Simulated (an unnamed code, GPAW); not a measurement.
# nonane-1,9-dithiol between two Pd chains: relaxation, then transmission at several levels

How well does nonane-1,9-dithiol between two Pd chains conduct once its atoms have relaxed, and how much do cheaper levels lose?

Program: GPAW 26.7.0 and the unnamed code. Level of theory: unnamed-code plane waves; relaxation of the junction with the lead ends held; PAW set soft_1, in the first sound run; inputs show where later runs differ. Results are calculated unless marked as measured.

## Step 1: Set-up

The cell holds 45 atoms: 16 Pd, 2 S, 18 H and 9 C. Its edges and angles: a = 16.520 Å, b = 10.763 Å, c = 50.038 Å, α = 90.0°, β = 90.0°, γ = 90.0°. Regions: left lead, 8 atoms (8 Pd); channel, 29 atoms (2 S, 18 H and 9 C); right lead, 8 atoms (8 Pd). Vacuum lies along a and b. The structure is stacked along c, and the current runs across the ab planes.

## Step 2: Relaxation

Transmission follows bond lengths closely, so the atoms between the held lead ends are relaxed first, from a slightly shaken start that lets symmetry break.

input.yaml reads:

```yaml
crystal:
  lattice:
    - [16.5202955951, 0.0, 0.0]
    - [0.0, 10.7631987154, 0.0]
    - [0.0, 0.0, 50.0383984392]
  atoms:
    - { symbol: Pd, position: [0.5, 0.5, 0.0249808155] }
    - { symbol: Pd, position: [0.5, 0.5, 0.0749424465] }
    - { symbol: Pd, position: [0.5, 0.5, 0.1249040776] }
    - { symbol: Pd, position: [0.5, 0.5, 0.1748657086] }
    - { symbol: Pd, position: [0.5, 0.5, 0.2248273396] }
    - { symbol: Pd, position: [0.5, 0.5, 0.2747889706] }
    - { symbol: Pd, position: [0.4991685405, 0.4982639213, 0.3248317134] }
    - { symbol: Pd, position: [0.5015324833, 0.4995860932, 0.3748696021] }
    - { symbol: S, position: [0.6218014256, 0.616768513, 0.3664004267] }
    - { symbol: H, position: [0.7570635526, 0.590724776, 0.3829811462] }
    - { symbol: H, position: [0.6968921909, 0.4536445573, 0.3876608228] }
    - { symbol: C, position: [0.694474047, 0.5559111164, 0.3902228156] }
    - { symbol: C, position: [0.6785342803, 0.5983594256, 0.4181447323] }
    - { symbol: H, position: [0.6756311404, 0.6938022788, 0.4191234883] }
    - { symbol: H, position: [0.6218161204, 0.5612389421, 0.4232275522] }
    - { symbol: H, position: [0.8032699737, 0.5744320254, 0.4303168058] }
    - { symbol: H, position: [0.7416053266, 0.4423941108, 0.4372809467] }
    - { symbol: C, position: [0.7399882947, 0.5434561046, 0.4374816456] }
    - { symbol: C, position: [0.7344359959, 0.5947641625, 0.4675157589] }
    - { symbol: H, position: [0.7347221861, 0.6901854934, 0.466845272] }
    - { symbol: H, position: [0.605014454, 0.5742344808, 0.4677091417] }
    - { symbol: H, position: [0.7859624989, 0.5621340884, 0.4779100955] }
    - { symbol: H, position: [0.6590921952, 0.4439579927, 0.4793033167] }
    - { symbol: C, position: [0.6581365064, 0.544060563, 0.4807059718] }
    - { symbol: C, position: [0.6459182975, 0.5912491457, 0.5088261376] }
    - { symbol: H, position: [0.6486238451, 0.6966697243, 0.5096972307] }
    - { symbol: H, position: [0.5863256163, 0.5605168051, 0.5150534426] }
    - { symbol: H, position: [0.7700665597, 0.5647550628, 0.5206502298] }
    - { symbol: H, position: [0.7077728616, 0.4322632457, 0.5272448503] }
    - { symbol: C, position: [0.7109397372, 0.5354712893, 0.5284406213] }
    - { symbol: C, position: [0.7004832625, 0.5856224516, 0.5563258381] }
    - { symbol: H, position: [0.6994934693, 0.6840886829, 0.5572985477] }
    - { symbol: H, position: [0.5679648796, 0.5785433717, 0.5604680064] }
    - { symbol: H, position: [0.752818368, 0.5510715338, 0.5683348992] }
    - { symbol: H, position: [0.6146457382, 0.4345731214, 0.5684443817] }
    - { symbol: C, position: [0.6193968775, 0.5421322929, 0.5703173807] }
    - { symbol: S, position: [0.6174166328, 0.5861184998, 0.6046377517] }
    - { symbol: Pd, position: [0.4997597804, 0.5027215723, 0.6246264713] }
    - { symbol: Pd, position: [0.4987367756, 0.4972915954, 0.6750145401] }
    - { symbol: Pd, position: [0.5, 0.5, 0.7252110294] }
    - { symbol: Pd, position: [0.5, 0.5, 0.7751726604] }
    - { symbol: Pd, position: [0.5, 0.5, 0.8251342914] }
    - { symbol: Pd, position: [0.5, 0.5, 0.8750959224] }
    - { symbol: Pd, position: [0.5, 0.5, 0.9250575535] }
    - { symbol: Pd, position: [0.5, 0.5, 0.9750191845] }
kpoints:
  mp_grid: { grid: [1, 1, 2] }
hamiltonian:
  xc: pbe
  pseudopotentials: { kind: paw, paw: { folder: soft_1 } }
scf:
  occupations: { method: fermi_dirac, width: 0.1 }
relax:
  f_tol: 0.03
  max_steps: 80
  constraints: [{ sites: [0, 1, 2, 3, 4, 5, 39, 40, 41, 42, 43, 44] }]
```

Command:

```console
dft run input.yaml --threads 4 --pin off --max-ram 8192MiB --backend cpu --events-out ev --progress --plain --runs-dir out
```

Numbers of over 12 decimals in the logs are rounded to 6 here.

The program printed:

```text
projector tables: rebuilt, as memory chose (as under --projector-tables rebuilt)
Engine: dft, aarch64-unknown-linux-gnu
Pseudopotentials: kind: paw
Pseudopotential: Pd, paw, valence charge 18, recommended cutoff 420 eV (normal), soft_1/Pd.paw
Pseudopotential: S, paw, valence charge 6, recommended cutoff 420 eV (normal), soft_1/S.paw
Pseudopotential: H, paw, valence charge 1, recommended cutoff 420 eV (normal), soft_1/H.paw
Pseudopotential: C, paw, valence charge 4, recommended cutoff 420 eV (normal), soft_1/C.paw
Functional definition: PBE
  parameter kappa = 0.804
  parameter beta = 0.066725
  exchange = pbe_x(kappa = kappa, mu = beta*pi^2/3)
  correlation = pbe_c(beta = beta)
Crystal: 45 atoms, lattice volume = 8897.389 Å³
Basis set: ecut = 420 eV, 173795 PW (Γ), exchange–correlation on 240×144×720 points (8 copies of the dense FFT grid, shifted against one another)
Bands: 222, of which v1, the nominal top of the filled ones, is band 177 counted from 1 (176 counted from 0)
Symmetry: 1 space group operations
Space group: P1 (ITA 1), of the structure as read, at distance tolerance 2.1e-4 Å
k-points: 2
Non-local potential: Pd, projectors of the file, l = 0: 2, l = 1: 2, l = 2: 2, l = 3: 1
Non-local potential: S, projectors of the file, l = 0: 2, l = 1: 2, l = 2: 1
Non-local potential: H, projectors of the file, l = 0: 2, l = 1: 1
Non-local potential: C, projectors of the file, l = 0: 2, l = 1: 2, l = 2: 1
PAW form: soft (Blöchl's): semilocal exchange-correlation on the pseudo side does not see the compensation charge
PAW one-centre angular grid: Pd, 590 points (default); XC on 64 Gauss nodes
PAW one-centre angular grid: S, 110 points (default); XC on 64 Gauss nodes
PAW one-centre angular grid: H, 110 points (default); XC on 64 Gauss nodes
PAW one-centre angular grid: C, 110 points (default); XC on 64 Gauss nodes
Initial density: superposition of atomic densities (neutral atoms: chi_scale 0, normalization atom)
Initial wavefunctions: pseudopotential atomic-orbital guess
Functional: x = pbe(κ = 0.804, μ = 0.219515), c = pbe(β = 0.066725)
SCF iter   1: F=—  HF=-115914.274059 eV  |F-HF|=—  |Δ(HF+E_count)|=         —  Δρ=3.55e-2  dr2=1.64e2  ethr=3.10e-3  ⟨swp⟩=22.5  Hψ=3154  notcnv=0  defer=10
preconditioner: auto → LDOS  [metal: Δε(μ)=0.153 eV  Ē_g=5.202 eV  σ=0.100 eV  W_gap=0.37  n_scr=604 (ndim 8)  ℏωp=5.7 eV  f_vac=0.860  D(μ)=33.21/eV (n_scr^D=90)  β→1.0]
SCF iter   2: F=—  HF=-115902.236747 eV  |F-HF|=—  |Δ(HF+E_count)|=    1.20e1  Δρ=3.59e-2  dr2=3.12e2  ethr=3.10e-3  ⟨swp⟩=19.5  Hψ=3206  notcnv=0  defer=8
SCF iter   3: F=—  HF=-115881.010296 eV  |F-HF|=—  |Δ(HF+E_count)|=    2.12e1  Δρ=7.30e-3  dr2=1.33e1  ethr=3.10e-3  ⟨swp⟩=6.5  Hψ=1097  notcnv=0  defer=56
SCF iter   4: F=—  HF=-115880.755631 eV  |F-HF|=—  |Δ(HF+E_count)|=   2.55e-1  Δρ=5.44e-3  dr2=7.49e0  ethr=3.10e-3  ⟨swp⟩=6.5  Hψ=799  notcnv=0  defer=42
SCF iter   5: F=—  HF=-115879.637798 eV  |F-HF|=—  |Δ(HF+E_count)|=    1.12e0  Δρ=2.64e-3  dr2=2.58e0  ethr=2.12e-3  ⟨swp⟩=4.0  Hψ=743  notcnv=0  defer=47
SCF iter   6: F=—  HF=-115879.330418 eV  |F-HF|=—  |Δ(HF+E_count)|=   3.07e-1  Δρ=1.98e-3  dr2=1.23e0  ethr=7.29e-4  ⟨swp⟩=4.5  Hψ=735  notcnv=0  defer=46
SCF iter   7: F=—  HF=-115879.278293 eV  |F-HF|=—  |Δ(HF+E_count)|=   5.21e-2  Δρ=1.38e-3  dr2=6.29e-1  ethr=3.47e-4  ⟨swp⟩=3.0  Hψ=812  notcnv=0  defer=50
SCF iter   8: F=—  HF=-115879.255183 eV  |F-HF|=—  |Δ(HF+E_count)|=   2.31e-2  Δρ=7.15e-4  dr2=1.42e-1  ethr=1.78e-4  ⟨swp⟩=2.0  Hψ=544  notcnv=0  defer=50
SCF iter   9: F=—  HF=-115879.219231 eV  |F-HF|=—  |Δ(HF+E_count)|=   3.60e-2  Δρ=3.76e-4  dr2=3.10e-2  ethr=4.00e-5  ⟨swp⟩=2.0  Hψ=610  notcnv=0  defer=50
SCF iter  10: F=—  HF=-115879.220560 eV  |F-HF|=—  |Δ(HF+E_count)|=   1.33e-3  Δρ=2.39e-4  dr2=1.19e-2  ethr=8.75e-6  ⟨swp⟩=2.0  Hψ=530  notcnv=0  defer=50
SCF iter  11: F=—  HF=-115879.220708 eV  |F-HF|=—  |Δ(HF+E_count)|=   1.48e-4  Δρ=1.21e-4  dr2=2.80e-3  ethr=3.37e-6  ⟨swp⟩=2.0  Hψ=480  notcnv=0  defer=50
SCF iter  12: F=—  HF=-115879.220879 eV  |F-HF|=—  |Δ(HF+E_count)|=   1.70e-4  Δρ=5.55e-5  dr2=5.57e-4  ethr=7.91e-7  ⟨swp⟩=2.0  Hψ=473  notcnv=0  defer=50
SCF iter  13: F=—  HF=-115879.220981 eV  |F-HF|=—  |Δ(HF+E_count)|=   1.03e-4  Δρ=3.06e-5  dr2=1.75e-4  ethr=1.57e-7  ⟨swp⟩=2.0  Hψ=478  notcnv=0  defer=50
SCF iter  14: F=—  HF=-115879.221027 eV  |F-HF|=—  |Δ(HF+E_count)|=   4.62e-5  Δρ=1.40e-5  dr2=3.90e-5  ethr=4.95e-8  ⟨swp⟩=2.0  Hψ=454  notcnv=0  defer=50
SCF iter  15: F=-115879.221047 eV  HF=-115879.221042 eV  |F-HF|=4.37e-6  |Δ(HF+E_count)|=   1.50e-5  Δρ=6.56e-6  dr2=8.54e-6  ethr=6.36e-9  ⟨swp⟩=5.0  Hψ=1279  notcnv=0
SCF 1 converged in 15 iterations: F = -115879.221047 eV  dr2 = 8.54e-6
  greatest PAW one-centre occupation: 1.000 electrons in one spin orbital (limit 2), on the Pd atom at site 7 (counted from 0), in its partial waves of l = 0
relax step   1: F+E_penalty+E_count = -115879.22104672 eV  Δ(F+E_penalty+E_count) = +0.000e0 eV  max|allowed force component| = 3.296e0 eV/Å  Δτ_max = 0.0000 Å  (15 SCF iters, dr2 threshold 2.25e-5 eV, accepted)
Initial density: handed on by an earlier stage of this run
Initial wavefunctions: those handed on with the density
iter 1 solved again at ethr=1.15e-3 eV; its pass at ethr=3.10e-3 eV (dr2=4.06e0 eV) is discarded
SCF iter   1: F=—  HF=-115880.515189 eV  |F-HF|=—  |Δ(HF+E_count)|=         —  Δρ=4.10e-3  dr2=3.54e0  ethr=1.15e-3  ⟨swp⟩=1.0  Hψ=1448  notcnv=0  defer=48
preconditioner: auto → LDOS  [metal: Δε(μ)=0.053 eV  Ē_g=6.289 eV  σ=0.100 eV  W_gap=0.13  n_scr=604 (ndim 8)  ℏωp=5.9 eV  f_vac=0.863  D(μ)=53.18/eV (n_scr^D=174)  β→1.0]
SCF iter   2: F=—  HF=-115880.420555 eV  |F-HF|=—  |Δ(HF+E_count)|=   9.46e-2  Δρ=1.81e-3  dr2=4.21e-1  ethr=1.00e-3  ⟨swp⟩=2.0  Hψ=660  notcnv=0  defer=48
SCF iter   3: F=—  HF=-115880.376110 eV  |F-HF|=—  |Δ(HF+E_count)|=   4.44e-2  Δρ=1.12e-3  dr2=1.64e-1  ethr=1.19e-4  ⟨swp⟩=3.0  Hψ=850  notcnv=0  defer=50
SCF iter   4: F=—  HF=-115880.344163 eV  |F-HF|=—  |Δ(HF+E_count)|=   3.19e-2  Δρ=4.36e-4  dr2=2.67e-2  ethr=4.62e-5  ⟨swp⟩=2.0  Hψ=512  notcnv=0  defer=50
SCF iter   5: F=—  HF=-115880.340677 eV  |F-HF|=—  |Δ(HF+E_count)|=   3.49e-3  Δρ=1.84e-4  dr2=6.62e-3  ethr=7.54e-6  ⟨swp⟩=2.0  Hψ=646  notcnv=0  defer=50
SCF iter   6: F=—  HF=-115880.340976 eV  |F-HF|=—  |Δ(HF+E_count)|=   2.99e-4  Δρ=1.02e-4  dr2=1.94e-3  ethr=1.87e-6  ⟨swp⟩=2.0  Hψ=517  notcnv=0  defer=50
SCF iter   7: F=—  HF=-115880.341064 eV  |F-HF|=—  |Δ(HF+E_count)|=   8.84e-5  Δρ=5.16e-5  dr2=4.66e-4  ethr=5.49e-7  ⟨swp⟩=2.0  Hψ=455  notcnv=0  defer=50
[...]
SCF iter   6: F=—  HF=-115882.410284 eV  |F-HF|=—  |Δ(HF+E_count)|=   5.73e-5  Δρ=2.43e-5  dr2=1.16e-4  ethr=7.56e-8  ⟨swp⟩=2.0  Hψ=462  notcnv=0  defer=50
SCF iter   7: F=—  HF=-115882.410329 eV  |F-HF|=—  |Δ(HF+E_count)|=   4.52e-5  Δρ=1.42e-5  dr2=3.63e-5  ethr=3.27e-8  ⟨swp⟩=2.0  Hψ=408  notcnv=0  defer=50
SCF iter   8: F=—  HF=-115882.410369 eV  |F-HF|=—  |Δ(HF+E_count)|=   3.99e-5  Δρ=6.99e-6  dr2=9.53e-6  ethr=1.03e-8  ⟨swp⟩=2.0  Hψ=512  notcnv=0  defer=50
SCF iter   9: F=—  HF=-115882.410373 eV  |F-HF|=—  |Δ(HF+E_count)|=   3.92e-6  Δρ=3.56e-6  dr2=2.47e-6  ethr=2.69e-9  ⟨swp⟩=2.0  Hψ=592  notcnv=0  defer=50
SCF iter  10: F=—  HF=-115882.410374 eV  |F-HF|=—  |Δ(HF+E_count)|=   6.87e-7  Δρ=2.03e-6  dr2=8.62e-7  ethr=6.97e-10  ⟨swp⟩=2.0  Hψ=468  notcnv=0  defer=50
SCF iter  11: F=—  HF=-115882.410374 eV  |F-HF|=—  |Δ(HF+E_count)|=   8.77e-7  Δρ=1.06e-6  dr2=2.55e-7  ethr=2.43e-10  ⟨swp⟩=2.0  Hψ=592  notcnv=0  defer=50
SCF iter  12: F=-115882.410376 eV  HF=-115882.410376 eV  |F-HF|=3.65e-7  |Δ(HF+E_count)|=   1.23e-6  Δρ=4.52e-7  dr2=4.22e-8  ethr=2.82e-11  ⟨swp⟩=4.0  Hψ=1368  notcnv=0
SCF 36 converged in 12 iterations: F = -115882.410376 eV  dr2 = 4.22e-8
relax step  36: F+E_penalty+E_count = -115882.41037600 eV  Δ(F+E_penalty+E_count) = -5.087e-4 eV  max|allowed force component| = 9.771e-3 eV/Å  Δτ_max = 0.0648 Å  (12 SCF iters, accepted)
SCF converged after 12 iterations
Free energy (F): -115882.410376 eV
Harris-Foulkes:  -115882.410376 eV  (|F-HF|=3.65e-7)
Internal energy: -115880.847159 eV  (E = F + TS)
E sigma→0 (E₀):  -115881.628768 eV
Entropy (-TS):   -1.563217 eV (-34.738 meV/atom)
Fermi energy:    -4.173391 eV
--- Per-component energies (eV) ---
  E_band       = -9524.921108
  E_kinetic    = 8460.638147
  E_local      = -145378.867724  (includes V_loc(G=0)·N_el)
  E_nonlocal   = 6258.134951
  E_hartree    = 65882.625820
  E_xc         = -2932.726720
  E_vxc        = -3630.532394  (∫ρ·V_xc dr)
  E_paw        = -63143.321766  (= ΣΔE_a)
  E_vpaw       = -6999.528198  (= ΣTr[D̂ρ^β])
  E_aug_tail   = -0.015831  (compensation charges beyond the density's cutoff)
  E_ewald      = 14972.685963
  E_smearing   = -1.563217  (= −TS)
  E_closure    = 0.000000  (closes the sum)
  Σ components = -115882.410376   (vs F -115882.410376, Δ=0.00e0)
--- Forces (eV/Å), atoms counted from 1 ---
  atom   1  Pd     0.00034485    -0.00029878     0.00797750
  atom   2  Pd     0.00063903    -0.00027038     0.02199061
  atom   3  Pd     0.00135063    -0.00090601    -0.07034415
  atom   4  Pd    -0.00035052     0.00030327     0.07730642
  atom   5  Pd    -0.02503675     0.01782481    -0.10338172
  atom   6  Pd     0.02810061    -0.02085239     0.06671588
  atom   7  Pd     0.00466528     0.00977146    -0.00331794
  atom   8  Pd    -0.00817935    -0.00717912    -0.00316723
  atom   9  S      0.00501596     0.00077925     0.00403178
  atom  10  H     -0.00008337    -0.00060888    -0.00061337
  atom  11  H      0.00027901    -0.00016823    -0.00010397
  atom  12  C     -0.00390375     0.00028354     0.00666821
  atom  13  C      0.00369605    -0.00335260    -0.00197903
  atom  14  H      0.00090890     0.00048651     0.00027358
  atom  15  H     -0.00082362     0.00063991     0.00098226
  atom  16  H      0.00022262    -0.00006255    -0.00016055
  atom  17  H      0.00051274    -0.00036930    -0.00032735
  atom  18  C     -0.00112996     0.00334919     0.00122526
  atom  19  C      0.00043290    -0.00110507    -0.00049734
  atom  20  H      0.00011284    -0.00216428     0.00008284
  atom  21  H      0.00062445     0.00007834    -0.00024388
  atom  22  H     -0.00151950     0.00005961     0.00022632
  atom  23  H      0.00004311     0.00090676    -0.00049226
  atom  24  C      0.00268584    -0.00031699     0.00045974
  atom  25  C     -0.00141776     0.00044831    -0.00081181
  atom  26  H     -0.00033950     0.00012038    -0.00007949
  atom  27  H     -0.00023378    -0.00042849     0.00019490
  atom  28  H     -0.00027406    -0.00141530     0.00025653
  atom  29  H     -0.00073615     0.00040008    -0.00043689
  atom  30  C      0.00265525    -0.00274853    -0.00147488
  atom  31  C      0.00040672     0.00346922     0.00179661
  atom  32  H     -0.00080895    -0.00314785     0.00115719
  atom  33  H      0.00372753    -0.00125844     0.00003636
  atom  34  H     -0.00259566     0.00134783    -0.00097455
  atom  35  H     -0.00015333     0.00224046    -0.00082488
  atom  36  C     -0.00171799    -0.00310661     0.00023441
  atom  37  S      0.00020258     0.00008052    -0.00023844
  atom  38  Pd    -0.00068008     0.00084470    -0.00262166
  atom  39  Pd     0.00090163    -0.00172812     0.00403904
  atom  40  Pd    -0.04735549     0.02715025     0.08346800
  atom  41  Pd     0.02628675    -0.01056154    -0.05327015
  atom  42  Pd     0.00751950    -0.00484691    -0.04446476
  atom  43  Pd     0.00468618    -0.00263524     0.02337646
  atom  44  Pd     0.00111933    -0.00066047    -0.01001672
  atom  45  Pd     0.00014334    -0.00040424    -0.00262952
  max |Σ_I F_I| component: 5.59e-5 eV/Å
--- Relaxed structure (36 steps of the walk, 36 accepted, 0 SCFs on fresh bases) ---
  F+E_penalty+E_count = -115882.41037600 eV   max|allowed force component| = 9.771e-3 eV/Å
  atoms:
    - { symbol: Pd, position: [0.500000, 0.5, 0.0249808155] }
    - { symbol: Pd, position: [0.500000, 0.5, 0.0749424465] }
    - { symbol: Pd, position: [0.500000, 0.5, 0.1249040776] }
    - { symbol: Pd, position: [0.500000, 0.5, 0.174866] }
    - { symbol: Pd, position: [0.500000, 0.5, 0.224827] }
    - { symbol: Pd, position: [0.500000, 0.5, 0.2747889706] }
    - { symbol: Pd, position: [0.521579, 0.619795, 0.319422] }
    - { symbol: Pd, position: [0.433790, 0.423786, 0.319058] }
    - { symbol: S, position: [0.452857, 0.546428, 0.355381] }
    - { symbol: H, position: [0.582769, 0.491671, 0.375543] }
    - { symbol: H, position: [0.509543, 0.372650, 0.380182] }
    - { symbol: C, position: [0.519665, 0.473331, 0.381089] }
    - { symbol: C, position: [0.500477, 0.525035, 0.409069] }
    - { symbol: H, position: [0.507800, 0.626753, 0.408810] }
    - { symbol: H, position: [0.436598, 0.506833, 0.413938] }
    - { symbol: H, position: [0.619539, 0.479473, 0.423338] }
    - { symbol: H, position: [0.546217, 0.368190, 0.431940] }
    - { symbol: C, position: [0.556879, 0.469129, 0.430552] }
    - { symbol: C, position: [0.552348, 0.526904, 0.458869] }
    - { symbol: H, position: [0.546816, 0.628716, 0.457060] }
    - { symbol: H, position: [0.425684, 0.499088, 0.468548] }
    - { symbol: H, position: [0.611242, 0.510471, 0.468553] }
    - { symbol: H, position: [0.489019, 0.376043, 0.478511] }
    - { symbol: C, position: [0.485149, 0.478288, 0.477447] }
    - { symbol: C, position: [0.486728, 0.532085, 0.506163] }
    - { symbol: H, position: [0.493406, 0.633932, 0.504933] }
    - { symbol: H, position: [0.427245, 0.515648, 0.515454] }
    - { symbol: H, position: [0.611989, 0.487874, 0.514062] }
    - { symbol: H, position: [0.543665, 0.379748, 0.527540] }
    - { symbol: C, position: [0.553519, 0.480090, 0.524492] }
    - { symbol: C, position: [0.563637, 0.545423, 0.551954] }
    - { symbol: H, position: [0.551462, 0.645468, 0.549574] }
    - { symbol: H, position: [0.446793, 0.500040, 0.570827] }
    - { symbol: H, position: [0.627388, 0.538386, 0.558116] }
    - { symbol: H, position: [0.527317, 0.397510, 0.579452] }
    - { symbol: C, position: [0.511872, 0.494742, 0.575144] }
    - { symbol: S, position: [0.533498, 0.590117, 0.605171] }
    - { symbol: Pd, position: [0.464369, 0.535372, 0.640599] }
    - { symbol: Pd, position: [0.553310, 0.466510, 0.678817] }
    - { symbol: Pd, position: [0.500000, 0.5, 0.7252110294] }
    - { symbol: Pd, position: [0.500000, 0.5, 0.7751726604] }
    - { symbol: Pd, position: [0.500000, 0.5, 0.8251342914] }
    - { symbol: Pd, position: [0.500000, 0.5, 0.875096] }
    - { symbol: Pd, position: [0.500000, 0.5, 0.9250575535] }
    - { symbol: Pd, position: [0.500000, 0.5, 0.9750191845] }
```

The job ended after 62 min (4 threads of Arm Neoverse V2, shared host; peak memory 7.4 GiB; 4 h of CPU time).

Relaxation path (22 of 36):

```tsv
step	energy less that of the first step (eV)	largest force component (eV/Å)
1	0.0000	3.2959
3	-1.4514	0.6882
4	-1.6397	0.5783
6	-1.9035	0.2288
8	-2.0726	0.1097
9	-2.1439	0.1855
11	-2.2907	0.1356
13	-2.4040	0.0990
14	-2.4599	0.1047
16	-2.5750	0.1182
18	-2.7171	0.1774
19	-2.7852	0.1527
21	-2.9021	0.2875
23	-2.9797	0.2084
24	-3.0165	0.1362
26	-3.0825	0.0456
28	-3.1288	0.0299
29	-3.1472	0.0375
31	-3.1748	0.0402
33	-3.1860	0.0765
34	-3.1881	0.0738
36	-3.1893	0.0098
```

The atoms that moved most (Å):

```tsv
atom	dx	dy	dz	length
H17	-3.228	-0.799	-0.267	3.336
H11	-3.095	-0.872	-0.374	3.237
H16	-3.035	-1.022	-0.349	3.222
H20	-3.104	-0.662	-0.490	3.212
H15	-3.060	-0.586	-0.465	3.150
C18	-3.025	-0.800	-0.347	3.148
C19	-3.008	-0.730	-0.433	3.126
Pd8	-1.119	-0.816	-2.793	3.117
```

Numbers from this step:

```yaml
free_energy: -115882.4104 eV
smearing_term_ts: 1.563 eV
symmetry_operations: 1
```

The relaxation lowered the energy of the cell by 3.19 eV.

(Part 1 of 4 ends here.)

[Logs are printed without paths, hosts, clocks, repeated set-up lines and the standing remarks that a program may print on its own settings, such as how far it seeks lower states.]

[Hosts, paths, dates, database ids (printed as entryN), source tags and the programs' standing remarks are cut or masked in the printed files.]
